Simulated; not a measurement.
# Rock-salt TiC, an end member of the NbC–TiC series (64 atoms): support functions against a reference, part 2 of 2

Aim: test how closely localised support functions follow the reference on rock-salt TiC, an end member of the NbC–TiC series (64 atoms), and at what cost. A setting counts as converged where the r.m.s. difference of forces stays under 1 % of the r.m.s. force.

Kohn-Sham DFT, PBE, PAW (set soft_2), plane waves.

So far. Step 3 (Support functions low): Forces differ from the reference by 0.27 meV/Å r.m.s., 0.079 % of their size, well within a tolerance of 1 %; the energy by -2.6 meV/atom. It took 63 s and 9 cycles; the reference's time can't be set against it, since the two runs asked for unlike analyses. Step 4 (Support functions medium): Forces differ from the reference by 0.27 meV/Å r.m.s., 0.077 % of their size, well within a tolerance of 1 %; the energy by -2.6 meV/atom.

## 6. Support functions medium, radius 3.32 Å

Level of this step: Kohn-Sham DFT, PBE, PAW (set soft_2), localised support functions (medium).

The radius confines each support function; a larger one gives more freedom and more work per atom.

input.yaml

```yaml
crystal:
  lattice:
    - [8.656, 0.0, 0.0]
    - [0.0, 8.656, 0.0]
    - [0.0, 0.0, 8.656]
  atoms:
    [... the 64 atom lines of step 2 ...]
kpoints:
  mp_grid: { grid: [2, 2, 2] }
hamiltonian:
  xc: pbe
scf:
  occupations: { method: fermi_dirac, width: 0.05 }
  eigensolver: { kind: { support_functions: { accuracy: medium, radius: 3.32 } } }
  max_iter: 150
output:
  forces: true
  eigenvalues: true
```

On the command line:

```sh
$ dft run input.yaml --threads 8 --pin off --max-ram 15872MiB --backend cpu --events-out ev --progress --plain --runs-dir out
```

Numbers of over 12 decimals in the logs are rounded to 6 here.

The program printed:

```text
[...]
Crystal: 64 atoms, lattice volume = 648.562 Å³
Basis set: ecut = 420 eV, 12797 PW (Γ), exchange–correlation on 128×128×128 points (8 copies of the dense FFT grid, shifted against one another)
Bands: 308, of which v1, the nominal top of the filled ones, is band 256 counted from 1 (255 counted from 0)
Symmetry: 1 space group operations
k-points: 8
[...]
SCF iter   1: F=—  HF=-88092.029495 eV  |F-HF|=—  |Δ(HF+E_count)|=         —  Δρ=1.41e-1  dr2=1.69e2  ethr=1.00e-1
[...]
SCF iter   9: F=—  HF=-88072.942772 eV  |F-HF|=—  |Δ(HF+E_count)|=   4.39e-3  Δρ=1.73e-5  dr2=2.10e-6  ethr=1.31e-9  κ⁻¹=3.6e-8(r=7)
SCF iter  10: F=-88072.942772 eV  HF=-88072.942772 eV  |F-HF|=4.90e-8  |Δ(HF+E_count)|=   4.32e-7  Δρ=4.00e-6  dr2=9.43e-8  ethr=4.10e-10
SCF 1 converged in 10 iterations: F = -88072.969617 eV  dr2 = 9.43e-8
[...]
SCF converged after 10 iterations
[...]
Free energy (F): -88072.969617 eV
[...]
Internal energy: -88072.814807 eV  (E = F + TS)
E sigma→0 (E₀):  -88072.892212 eV
Entropy (-TS):   -0.154810 eV (-2.419 meV/atom)
Fermi energy:    14.683108 eV
[...]
Σ components = -88072.969617   (vs F -88072.969617, Δ=0.00e0)
--- Forces (eV/Å), atoms counted from 1 ---
  atom   1  Ti    -0.12757747     0.29246512    -0.38517260
  atom   2  C     -0.29168902    -0.33365695     0.02404164
  atom   3  Ti     0.05476992    -0.04144963    -0.11073318
  atom   4  C     -0.42652321     0.03076307    -0.51668934
[...]
atom  64  C     -0.17098233     0.20831357    -0.51091677
  max |Σ_I F_I| component: 1.43e-2 eV/Å
--- Band table (eV; the first three rows and the last of 8) ---
[...]
```

Wall time 64 s (8 threads of Arm Neoverse V2, shared host); peak memory 2.8 GiB.

Keys that differ from the reference: support_functions.accuracy = "medium", support_functions.radius = 3.32 and scf.max_iter = 150.

Forces differ from the reference by 0.32 meV/Å r.m.s., 0.094 % of their size, well within a tolerance of 1 %; the energy by -2.6 meV/atom. It took 64 s and 10 cycles; the reference's time can't be set against it, since the two runs asked for unlike analyses.

## 7. Support functions medium, radius 3.56 Å

The radius confines each support function; a larger one gives more freedom and more work per atom.

input.yaml, the sections that differ from step 6:

```yaml
scf:
  occupations: { method: fermi_dirac, width: 0.05 }
  eigensolver: { kind: { support_functions: { accuracy: medium, radius: 3.56 } } }
  max_iter: 150
# crystal, kpoints, hamiltonian, output: as in step 6
```

The program printed:

```text
[...]
Crystal: 64 atoms, lattice volume = 648.562 Å³
Basis set: ecut = 420 eV, 12797 PW (Γ), exchange–correlation on 128×128×128 points (8 copies of the dense FFT grid, shifted against one another)
Bands: 308, of which v1, the nominal top of the filled ones, is band 256 counted from 1 (255 counted from 0)
Symmetry: 1 space group operations
k-points: 8
[...]
SCF iter   1: F=—  HF=-88093.988942 eV  |F-HF|=—  |Δ(HF+E_count)|=         —  Δρ=1.42e-1  dr2=1.71e2  ethr=1.00e-1
[...]
SCF iter   9: F=—  HF=-88072.952044 eV  |F-HF|=—  |Δ(HF+E_count)|=   3.19e-3  Δρ=1.50e-5  dr2=1.38e-6  ethr=1.51e-9  κ⁻¹=2.6e-8(r=7)
SCF iter  10: F=-88072.952044 eV  HF=-88072.952044 eV  |F-HF|=9.50e-9  |Δ(HF+E_count)|=   5.80e-7  Δρ=2.35e-6  dr2=3.65e-8  ethr=2.69e-10
SCF 1 converged in 10 iterations: F = -88072.970211 eV  dr2 = 3.65e-8
[...]
SCF converged after 10 iterations
[...]
Free energy (F): -88072.970211 eV
[...]
Internal energy: -88072.815374 eV  (E = F + TS)
E sigma→0 (E₀):  -88072.892793 eV
Entropy (-TS):   -0.154836 eV (-2.419 meV/atom)
Fermi energy:    14.683014 eV
[...]
Σ components = -88072.970211   (vs F -88072.970211, Δ=0.00e0)
--- Forces (eV/Å), atoms counted from 1 ---
  atom   1  Ti    -0.12737982     0.29215743    -0.38504105
  atom   2  C     -0.29184015    -0.33394033     0.02386741
  atom   3  Ti     0.05424460    -0.04178158    -0.11082273
  atom   4  C     -0.42665237     0.03034133    -0.51680290
[...]
atom  64  C     -0.17120727     0.20835952    -0.51098586
  max |Σ_I F_I| component: 8.52e-4 eV/Å
--- Band table (eV; the first three rows and the last of 8) ---
[...]
```

The job ended after 69 s (8 threads; peak memory 3 GiB; 8.6 min of CPU time).

Keys that differ from the reference: support_functions.accuracy = "medium", support_functions.radius = 3.56 and scf.max_iter = 150.

Forces differ from the reference by 0.21 meV/Å r.m.s., 0.060 % of their size, well within a tolerance of 1 %; the energy by -2.7 meV/atom. It took 69 s and 10 cycles; the reference's time can't be set against it, since the two runs asked for unlike analyses.

## 8. The ladder side by side

Differences are against the plane-wave reference (Kohn-Sham DFT, PBE, PAW (set soft_2), plane waves), whose r.m.s. force component is 0.344 eV/Å. Energies are set beside the reference only for runs with its functional, potentials and electron count. Times are for 8 threads of Arm Neoverse V2, shared host. The reference's time includes the DOS, ELF, the stress and grids, which some other runs skip.

```tsv
run	Δ force, r.m.s. (meV/Å)	share of r.m.s. force (%)	Δ energy (meV/atom)	cycles	time	host memory (GiB)
reference	-	-	-	6	34 s	7.5
support functions low	0.273	0.0794	-2.64	9	63 s	2.9
support functions medium	0.266	0.0773	-2.64	10	67 s	2.9
support functions medium, radius 3.32 Å	0.322	0.0936	-2.64	10	64 s	2.8
support functions medium, radius 3.56 Å	0.206	0.0598	-2.65	10	69 s	3.0
```

## 9. What the reference run shows

With the settings judged, the reference run is read for its physics.

Length of the force by element:

```tsv
element	coordination	atoms	mean length of the force (eV/Å)	spread	least	most
C	all	32	0.517	0.170	0.152	0.810
Ti	all	32	0.596	0.239	0.130	1.31
```

Intrinsic-atomic-orbital charges by element:

```tsv
element	coordination	atoms	mean charge (e)	spread	least	most
C	all	32	-0.817	0.0036	-0.823	-0.807
Ti	all	32	0.817	0.0028	0.807	0.821
```

States in the cell by windows of 0.5 eV, zero at the Fermi level; the larger projections on atomic orbitals stand beside the total:

```tsv
from (eV)	to (eV)	total	Ti d	C p	C s
-10	-9.5	21.3	5.3	0.3	13.9
-9.5	-9	19.0	3.4	0.2	14.1
-9	-8.5	0.9	0.0	0.0	0.9
-8.5	-6	0.0	0.0	0.0	0.0
-6	-5.5	1.0	0.3	0.5	0.0
-5.5	-5	5.7	1.8	2.7	0.3
-5	-4.5	6.6	2.0	3.5	0.0
-4.5	-4	21.6	6.8	11.6	0.8
-4	-3.5	14.2	4.1	8.4	0.4
-3.5	-3	21.1	6.2	13.6	0.1
-3	-2.5	40.6	18.4	20.7	0.5
-2.5	-2	23.2	11.6	11.0	0.1
-2	-1.5	39.2	17.7	20.3	0.5
-1.5	-1	9.3	5.5	3.6	0.1
-1	-0.5	2.3	1.8	0.5	0.0
-0.5	0	8.2	2.5	5.5	0.0
0	0.5	3.6	2.4	1.1	0.0
0.5	1	2.2	1.8	0.4	0.0
1	1.5	22.8	16.4	5.8	0.2
1.5	2	17.3	14.7	2.0	0.2
```

Between -26 and -10 eV lie 23 more states.

The stored curve holds about 257 of the 512 electrons; the rest, give or take the few that broadening carries across the Fermi level, lie in deeper levels below its range.

The levels nearest the highest filled one (over half full), pooled over k-points and spins:

```tsv
level less the highest filled one (eV)	occupation
-0.011	1.97
-0.0079	1.97
-0.0075	1.97
-0.0072	1.97
-0.0015	1.96
0	1.96
0.204	0.937
0.206	0.918
0.207	0.905
0.212	0.861
0.215	0.824
0.219	0.789
```

Valence density in the ac plane at fractional y = 0.001, with atoms of Ti and C within 0.2 Å of it. It is the smooth field of the valence electrons, not physical close to the nuclei.

Ten even steps from '0' (0.21 × 1e0 e/Å³) to '9' (9.72 × 1e0 e/Å³), each cell a mean:
```
840001110016851001110016
210000000001210000000001
000000000000000000000000
000000100000000000100000
100014630001100014520001
110028961001110028961001
110016840001110026851001
000001210000000002310000
000000000000000000000000
100000000000100000000000
520001100014520001100014
951001110028951001110038
840001110027840001110027
210000000002310000000002
000000000000000000000000
000000100000000000100000
100014520001100014520001
110038951001110038951001
110027840001110027840001
000002310000000002210000
000000000000000000000000
100000000000100000000000
630001100014630001100014
961001110028961001110028
```
Columns run along a (8.7 Å), rows up along c (8.7 Å). Atoms in or near the plane, at fractional coordinates: Ti at (0.00, 0.00), C at (0.25, 0.00), Ti at (0.25, 0.25), C at (0.00, 0.25), Ti at (0.00, 0.50), C at (0.25, 0.50), Ti at (0.25, 0.75), C at (0.00, 0.75), Ti at (0.50, 0.00), C at (0.75, 0.00), Ti at (0.75, 0.25), C at (0.50, 0.25), Ti at (0.50, 0.50), C at (0.75, 0.50) and more.

Electrostatic potential energy in the ac plane at fractional y = 0.001, with atoms of Ti and C within 0.2 Å of it. With pseudopotentials it is smooth inside the atoms' cores, unlike the true potential.

Ten even steps from '_' (-53 eV) to '@' (15 eV), each cell a mean:
```
====##@@%%::..==@@%%**======##@@%%::..++@@%%**==
++**%%@@@@%%##%%@@@@##**++**%%@@@@##**%%@@@@##**
%%@@@@@@@@@@@@@@@@@@@@%%%%%%@@@@@@@@@@@@@@@@@@%%
%%@@@@@@%%##**##@@@@@@@@%%@@@@@@%%######@@@@@@@@
==##@@@@**====++##@@%%++--**@@@@**++==++##@@%%++
__==%%%%++======**@@##..__--%%%%++======**@@##..
..++@@%%**======##@@%%--..++@@%%**======##@@##::
##%%@@@@##**++**%%@@@@%%##%%@@@@##++++**%%@@@@##
@@@@@@@@@@%%%%@@@@@@@@@@@@@@@@@@@@%%%%%%@@@@@@@@
**##@@@@@@@@%%@@@@@@%%####%%@@@@@@@@%%@@@@@@%%##
==++##@@@@++==##@@@@**++==++##@@%%++--##@@@@**==
====##@@##..__--%%%%++======**@@##..__==%%%%++==
==++##@@%%::..==%%%%++======##@@##::..++@@%%++==
++**%%@@@@##**%%@@@@##++++**%%@@@@%%##%%@@@@##++
%%@@@@@@@@@@@@@@@@@@@@%%%%%%@@@@@@@@@@@@@@@@@@%%
%%@@@@@@%%####%%@@@@@@@@%%@@@@@@%%####%%@@@@@@@@
==##@@@@**====++%%@@%%++==##@@%%**====++%%@@@@**
__--%%%%++======##@@##..__==%%%%++======##@@##..
__==%%%%++====++##@@##::..++@@%%++====++##@@%%::
**%%@@@@##++++**%%@@@@####%%@@@@##++++**%%@@@@##
%%@@@@@@@@%%%%@@@@@@@@@@@@@@@@@@@@%%%%@@@@@@@@@@
**##@@@@@@@@%%@@@@@@%%##**##@@@@@@@@%%@@@@@@%%##
==++##@@@@++==##@@@@**++==++##@@%%++==##@@@@**==
====**@@##..__--%%%%++======**@@##..__--%%%%++==
```
Columns run along a (8.7 Å; values clipped at the 3rd and 97th percentile), rows up along c (8.7 Å). Atoms in or near the plane, at fractional coordinates: Ti at (0.00, 0.00), C at (0.25, 0.00), Ti at (0.25, 0.25), C at (0.00, 0.25), Ti at (0.00, 0.50), C at (0.25, 0.50), Ti at (0.25, 0.75), C at (0.00, 0.75), Ti at (0.50, 0.00), C at (0.75, 0.00), Ti at (0.75, 0.25), C at (0.50, 0.25), Ti at (0.50, 0.50), C at (0.75, 0.50) and more.

Mean intrinsic-atomic-orbital charges: C -0.82, Ti +0.82 e. Just under the Fermi level the largest share is C p (70 % of the projected weight), just over it Ti d (66 % of the projected weight).

## 10. Distances and neighbours

Bonds and neighbours are counted at the geometry of the runs.

Density 4.91 g/cm³, 10.13 Å³ an atom.

Pair distribution functions g(r), in bins of 0.1 Å:

```tsv
r (Å)	total	C-C	C-Ti	Ti-Ti
1.95	0.00	0.00	0.00	0.00
2.05	0.12	0.00	0.23	0.00
2.15	9.35	0.00	18.70	0.00
2.25	0.86	0.00	1.73	0.00
2.35	0.00	0.00	0.00	0.00
2.45	0.00	0.00	0.00	0.00
2.55	0.00	0.00	0.00	0.00
2.65	0.00	0.00	0.00	0.00
2.75	0.00	0.00	0.00	0.00
2.85	0.00	0.00	0.00	0.00
2.95	0.14	0.46	0.00	0.11
3.05	9.37	18.60	0.00	18.90
3.15	0.83	1.65	0.00	1.65
3.25	0.00	0.00	0.00	0.00
3.35	0.00	0.00	0.00	0.00
3.45	0.00	0.00	0.00	0.00
3.55	0.00	0.00	0.00	0.00
3.65	0.17	0.00	0.34	0.00
3.75	4.25	0.00	8.50	0.00
3.85	0.17	0.00	0.34	0.00
3.95	0.00	0.00	0.00	0.00
4.05	0.00	0.00	0.00	0.00
4.15	0.00	0.00	0.00	0.00
4.25	0.40	1.16	0.00	0.44
4.35	2.17	4.01	0.00	4.67
4.45	0.01	0.00	0.00	0.05
4.55	0.00	0.00	0.00	0.00
4.65	0.00	0.00	0.00	0.00
4.75	0.73	0.00	1.46	0.00
4.85	7.40	0.00	14.80	0.00
4.95	0.14	0.00	0.27	0.00
5.05	0.00	0.00	0.00	0.00
5.15	0.00	0.00	0.00	0.00
5.25	3.30	6.35	0.00	6.85
5.35	3.59	7.42	0.00	6.93
5.45	0.00	0.00	0.00	0.00
5.55	0.00	0.00	0.00	0.00
5.65	0.00	0.00	0.00	0.00
5.75	0.00	0.00	0.00	0.00
5.85	0.00	0.00	0.00	0.00
5.95	0.00	0.00	0.00	0.00
6.05	0.57	1.28	0.00	1.01
6.15	2.00	3.88	0.00	4.13
6.25	0.01	0.00	0.00	0.03
```

Bonds by pair of elements; cutoffs follow the first minimum of g(r), held within bounds set by covalent radii, and pairs that aren't listed don't count as bonded:

```tsv
pair A-B	cutoff (Å)	bonds	mean length (Å)	spread (Å)	shortest (Å)	B about A	A about B
C-Ti	2.76	192	2.16	0.025	2.09	6	6
```

How many atoms have how many bonded neighbours:

```tsv
element	mean	6
C	6	32
Ti	6	32
```

First main peaks of g(r), for some of the pairs, lie near 3.06 Å (C-C), 2.16 Å (C-Ti) and 3.06 Å (Ti-Ti). Counting bonds as in the table, all C atoms have 6 and all Ti atoms have 6 bonded neighbours.

Local excerpt of 13 atoms (numbers count through the whole input) about Ti13, picked at random; x, y, z are measured from there.

```tsv
atom	x	y	z	distance (Å)	bonds	intrinsic-atomic-orbital charge (e)	Fx	Fy	Fz (eV/Å)
Ti13	0.00	0.00	0.00	0.00	6	0.82	-0.15	0.82	-0.12
C28	-0.03	-2.14	-0.02	2.14	6	-0.82	0.31	0.07	0.19
C2	0.00	0.05	2.15	2.15	6	-0.82	-0.29	-0.33	0.02
C46	2.16	0.00	0.01	2.16	6	-0.82	-0.11	0.29	-0.32
C14	-2.18	0.06	-0.01	2.19	6	-0.82	0.28	-0.37	0.05
C10	0.00	0.04	-2.19	2.19	6	-0.82	-0.27	-0.26	0.24
C12	-0.01	2.21	0.01	2.21	6	-0.81	-0.22	-0.24	-0.30
Ti27	-2.15	-2.11	-0.03	3.01	6	0.81	-0.76	-0.19	0.25
Ti59	2.12	-2.15	0.00	3.02	6	0.82	0.73	-0.02	-0.10
Ti23	-0.01	-2.12	2.15	3.02	6	0.82	-0.13	-0.21	0.31
Ti31	-0.02	-2.13	-2.16	3.04	6	0.82	-0.07	0.15	-0.52
Ti43	2.13	2.19	-0.01	3.06	6	0.82	0.00	-0.05	0.19
Ti33	2.18	0.00	2.16	3.06	6	0.81	-0.46	0.28	-0.10
```

The column of bonds counts only the pairs C-Ti within 2.76 Å; other neighbours, such as metal atoms beside each other in a compound, aren't counted, and periodic images can show an atom twice.

## 11. Outcome

```
free energy per atom        : -1376.1375 eV/atom
density                     : 4.906 g/cm³
pressure                    : 1.049 GPa
r.m.s. force component      : 0.3436 eV/Å
wall time of the 5 DFT runs : 5 min
```

**Reading.** Against plane waves at 420 eV, the forces differ by 0.27 meV/Å (0.077 %) with support functions medium, and by 0.21 meV/Å in the closest run (support functions medium, radius 3.56 Å). At 64 atoms the fastest of the runs at a preset level, support functions low, takes roughly 1.9 times the time of plane waves (whose run also made extra analyses, so the like-for-like ratio is larger), in 9 SCF cycles against 6. Differences between support functions and plane waves include what basis error the plane-wave run still has. As the radius goes from 3.32 to 3.56 Å, the force difference goes from 0.32 to 0.21 meV/Å, and the time from 64 s to 69 s.

Levels near the Fermi energy are neither full nor empty under the smearing, so no gap is quoted. Counting bonds as in the table, all C atoms have 6 and all Ti atoms have 6 bonded neighbours.

Caveats: The geometry was built by rule, was displaced at random and isn't relaxed at this level: its force components are 0.34 eV/Å r.m.s.

[Logs are printed without paths, hosts, clocks, repeated set-up lines and the standing remarks that a program may print on its own settings, such as how far it seeks lower states.]

[Hosts, paths, dates, database ids (printed as entryN), source tags and the programs' standing remarks are cut or masked in the printed files.]
